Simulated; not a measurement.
Two G0W0 runs on Hf2CO2 (MXene monolayer).

The cell holds 5 atoms: 1 C, 2 Hf and 2 O. Cell: a = 3.275 Å, b = 3.275 Å, c = 32.500 Å, α = 90.0°, β = 90.0°, γ = 120.0°. It derives from C1Hf2O2. Vacuum lies along c.

```xyz
5
Lattice="3.2746 0.0000 0.0000 -1.6373 2.8359 0.0000 0.0000 0.0000 32.5000" Properties=species:S:1:pos:R:3
C     0.0000    0.0000   16.2500
Hf    0.0000    1.8906   17.6289
Hf    1.6373    0.9453   14.8711
O     1.6373    0.9453   18.5633
O     0.0000    1.8906   13.9367
```

The structure was relaxed with PBE. The runs that relaxed it are not among those shown. Spin-orbit coupling is left out unless a run names it.

The first (start PBE, 9×9×1 mesh, 445 empty bands, screening to 75 eV, PAW set soft_1 files; 1 × NVIDIA H100 80GB HBM3 (shared by 6 runs) with 2 threads of AMD EPYC 7R13 (Zen 3), shared host) gave, on its mesh: starting gap 1.02 eV, G0W0 gap 1.95 eV, mean of 1 + 4πα/V (set by the cell height) 2.47, 73 s.

**Question.** The second changes empty bands from 445 to 817 and screening cutoff (eV) from 75.0 to 112.5. What does it give?

It gave: starting gap 1.02 eV, G0W0 gap 2.02 eV, mean of 1 + 4πα/V (set by the cell height) 2.46, 2.7 min. The G0W0 gap moves by +0.07 eV, +0.00 eV from the start and +0.07 eV from the correction. Σc changes by −0.20 eV at the valence top and −0.12 eV at the conduction bottom, and Σx − Vxc between them by +0.00 eV.

Limits: not at the basis limit; coarse mesh for a sheet; no spin-orbit coupling.

[Paths, hosts, dates, memory and timing lines, banners, echoed tables and standing remarks are left out of the program output.]

[Logs are printed without paths, hosts, clocks, repeated set-up lines and the standing remarks that a program may print on its own settings, such as how far it seeks lower states.]

[Runs of the session that timed out or met a known fault of the program may be left out.]

[Cells called generated may have been cut or substituted from an entry of the Crystallography Open Database or the Materials Project.]

[Hosts, paths, dates, database ids (printed as entryN), source tags and the programs' standing remarks are cut or masked in the printed files.]
